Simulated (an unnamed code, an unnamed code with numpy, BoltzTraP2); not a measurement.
# Mg2TeS (invented, CuAu-ordered zincblende type): deformation potentials from strained cells, part 2 of 2

Wanted: volume and shear deformation potentials of Mg2TeS (invented, CuAu-ordered zincblende type), with elastic constants from the same runs. The cell was relaxed beforehand at this level; its volume lies 3.3 % under that of the starting entry.

unnamed code; DFT LDA, scalar-relativistic, plane waves, PAW.

So far. Step 5 (Strained cell: uniform, -0.5 %): The pressure is 0.75 GPa.

### Step 9. Strained cell: along z, -0.5 %

The same strain reversed: the difference of the two runs gives the linear term.

The cell differs from the one that the last finished run ended in (c 5.927 → 5.868 Å).

File input.yaml:

```yaml
crystal:
  lattice:
    - [4.2493709226, 0.0, 0.0]
    - [0.0, 4.2493709226, 0.0]
    - [0.0, 0.0, 5.8678498235]
  atoms:
    - { symbol: S, position: [0.0, 0.0, 0.0] }
    - { symbol: Te, position: [0.5, 0.5, 0.5] }
    - { symbol: Mg, position: [0.0, 0.5, 0.213701923] }
    - { symbol: Mg, position: [0.5, 0.0, 0.786298077] }
kpoints:
  mp_grid: { grid: [6, 6, 4] }
hamiltonian:
  xc: lda
scf:
  occupations: { method: gaussian, width: 0.01 }
  n_extra_bands: 7
output:
  forces: true
  stress: true
  eigenvalues: true
  eigenstates:
    kpoints: [[0.0, 0.0, 0.0], [0.5, 0.5, 0.0], [0.0, 0.5, 0.5], [0.5, 0.0, 0.5]]
  write_potential: true
  volumetric_format: npy
relax:
  adjacent_minimum: "off"
  f_tol: 0.002
  max_steps: 30
```

On the command line:

```console
dft run input.yaml --threads 2 --pin off --max-ram 5120MiB --backend cpu --events-out ev --progress --plain --runs-dir out
```

Numbers of over 12 decimals in the logs are rounded to 6 here.

What it wrote:

```text
[...]
Crystal: 4 atoms, lattice volume = 105.957 Å³
Basis set: ecut = 420 eV, 2027 PW (Γ)
Bands: 28, of which v1, the nominal top of the filled ones, is band 21 counted from 1 (20 counted from 0)
Symmetry: 8 space group operations
[...]
k-points: 30 of 144 (time reversal used)
[...]
k-point 29: bands = [... 17 lower, 2.3379, 2.3379, 2.4524, 2.7377, 9.1209, 9.1911, 10.5011, 10.5011, ... 3 higher]
--- Relaxed structure (3 steps of the walk, 3 accepted, 0 SCFs on fresh bases) ---
  F+E_penalty+E_count = -11504.30754203 eV   max|allowed force component| = 2.029e-5 eV/Å
  atoms:
    - { symbol: S, position: [0, 0.0, 0] }
    - { symbol: Te, position: [0.5, 0.5, 0.5] }
    - { symbol: Mg, position: [0, 0.5, 0.213353] }
    - { symbol: Mg, position: [0.5, 0.0, 0.786647] }
[key lines of the parts left out:]
SCF converged after 4 iterations
Free energy (F): -11504.307542 eV
Fermi energy:    5.462431 eV
P = ⅓ Tr σ = 0.2303 GPa (2.303 kbar)
```

Run time: 18 s. Hardware: 2 threads of AMD EPYC 7R13 (Zen 3), shared host; peak memory 0.41 GiB.

From the run's Fermi level; bands 1 to 21 are filled. Levels at the listed points:

| k1 | k2 | k3 | band 19 (eV) | band 20 (eV) | band 21 (eV) | band 22 (eV) | band 23 (eV) | band 24 (eV) |
| --- | --- | --- | --- | --- | --- | --- | --- | --- |
| 0 | 0 | 0 | -1.307 | -0.8751 | -0.8751 | 0.8076 | 2.485 | 2.928 |
| 0.5 | 0.5 | 0 | -2.386 | -2.386 | -2.139 | 1.353 | 2.164 | 3.109 |
| 0 | 0.5 | 0.5 | -1.722 | -1.617 | -0.8077 | 2.093 | 3.291 | 4.642 |
| 0.5 | 0 | 0.5 | -1.722 | -1.617 | -0.8077 | 2.093 | 3.291 | 4.642 |

### Step 10. Deformation potentials

Levels of different cells share no zero. Differences between bands need none; single edges are taken against the potential at the nuclei and a deep semicore band.

This step: DFT LDA, scalar-relativistic, plane waves, PAW (unnamed code with numpy post-processing).

This step gave:

- modulus for uniform scaling (Voigt): 48.3 GPa
- conduction volume potential: 0.836 eV, from the deepest semicore band
- valence volume potential: 1.332 eV, from the deepest semicore band
- longitudinal constants: 75.6, 75.6, 53.5 GPa, along x, y and z of the run's Cartesian frame, ions relaxed
- effective acoustic potentials: 0.9, 4.18 eV, electrons and holes, as the scattering model takes them: the volume part, with a shear part where a uniaxial potential or b and d were obtained; below cubic symmetry the r.m.s. over the strain directions that were run, each counted once
- bulk modulus: 47.8 GPa
- volume deformation potential of the gap: -0.496 eV, dE_gap/dlnV
- pressure coefficient of the gap: 25.4 meV/GPa

Central differences at +-0.005; hydro per unit volume strain; mean over a degenerate set; potential at the nuclei: smooth potential under a Gaussian of 0.2 Å, mean over atoms; neither reference gives absolute potentials. Deformation, by row:

```
strain        band  point  kx (Å⁻¹)  ky (Å⁻¹)  kz (Å⁻¹)  dE/d(strain), from the electrostatic potential at the nuclei (eV)  the same from the deepest semicore band (eV)  lowest branch less the mean (eV)  highest branch less the mean (eV)
 hydro  conduction      Γ         0         0         0                                                             -0.511                                         0.836                                 -                                  -
 hydro  conduction      M    -0.739    -0.739         0                                                              2.288                                         3.634                                 -                                  -
 hydro     valence      R         0    -0.739    -0.533                                                             -0.015                                         1.332                                 -                                  -
    xx  conduction      Γ         0         0         0                                                             -0.665                                         0.738                                 -                                  -
    xx  conduction      M    -0.739    -0.739         0                                                              2.608                                         4.012                                 -                                  -
    xx     valence      R         0    -0.739    -0.533                                                             -5.375                                        -3.972                                 -                                  -
    xx     valence      R    -0.739         0    -0.533                                                              1.914                                         3.318                                 -                                  -
    zz  conduction      Γ         0         0         0                                                              -0.21                                         1.034                                 -                                  -
    zz  conduction      M    -0.739    -0.739         0                                                              1.642                                         2.885                                 -                                  -
    zz     valence      R         0    -0.739    -0.533                                                              3.403                                         4.646                                 -                                  -
```

One per cent more volume, by uniform scaling, moves the gap of 1.60 eV by -5 meV.

### Step 11. Outcome

| Quantity | Value |
| --- | --- |
| modulus for uniform scaling (Voigt) | 48.3 GPa |
| conduction volume potential | 0.836 eV, from the deepest semicore band |
| valence volume potential | 1.332 eV, from the deepest semicore band |
| longitudinal constants | 75.6, 75.6, 53.5 GPa, along x, y and z of the run's Cartesian frame, ions relaxed |
| effective acoustic potentials | 0.9, 4.18 eV, electrons and holes, as the scattering model takes them: the volume part, with a shear part where a uniaxial potential or b and d were obtained; below cubic symmetry the r.m.s. over the strain directions that were run, each counted once |
| bulk modulus | 47.8 GPa |
| volume deformation potential of the gap | -0.496 eV, dE_gap/dlnV |
| pressure coefficient of the gap | 25.4 meV/GPa |

What this shows: The gap changes by -0.50 eV per unit of uniform volume strain, and by 25 meV per GPa of hydrostatic pressure. Uniform shrinking of the cell opens the gap. Pressure strains the axes unevenly, so the pressure coefficient follows from the strain along each axis and is not the volume potential over the bulk modulus. Differences between bands need no reference. Shifts of a single edge depend on the reference, and neither one used here is absolute. Spin–orbit coupling is left out, which can shift and split bands of the heavier elements. The structure was built on a prototype and is not known to exist; its stability against other structures was not tested. Below cubic symmetry pressure strains the axes unequally, so the pressure coefficient is built from the potentials along the axes and differs from −a/B.

[Launcher and loader lines and one remark on files are left out of these logs.]

[Logs are printed without paths, hosts, clocks, repeated set-up lines and the standing remarks that a program may print on its own settings, such as how far it seeks lower states.]

[Hosts, paths, dates, database ids (printed as entryN), source tags and the programs' standing remarks are cut or masked in the printed files.]
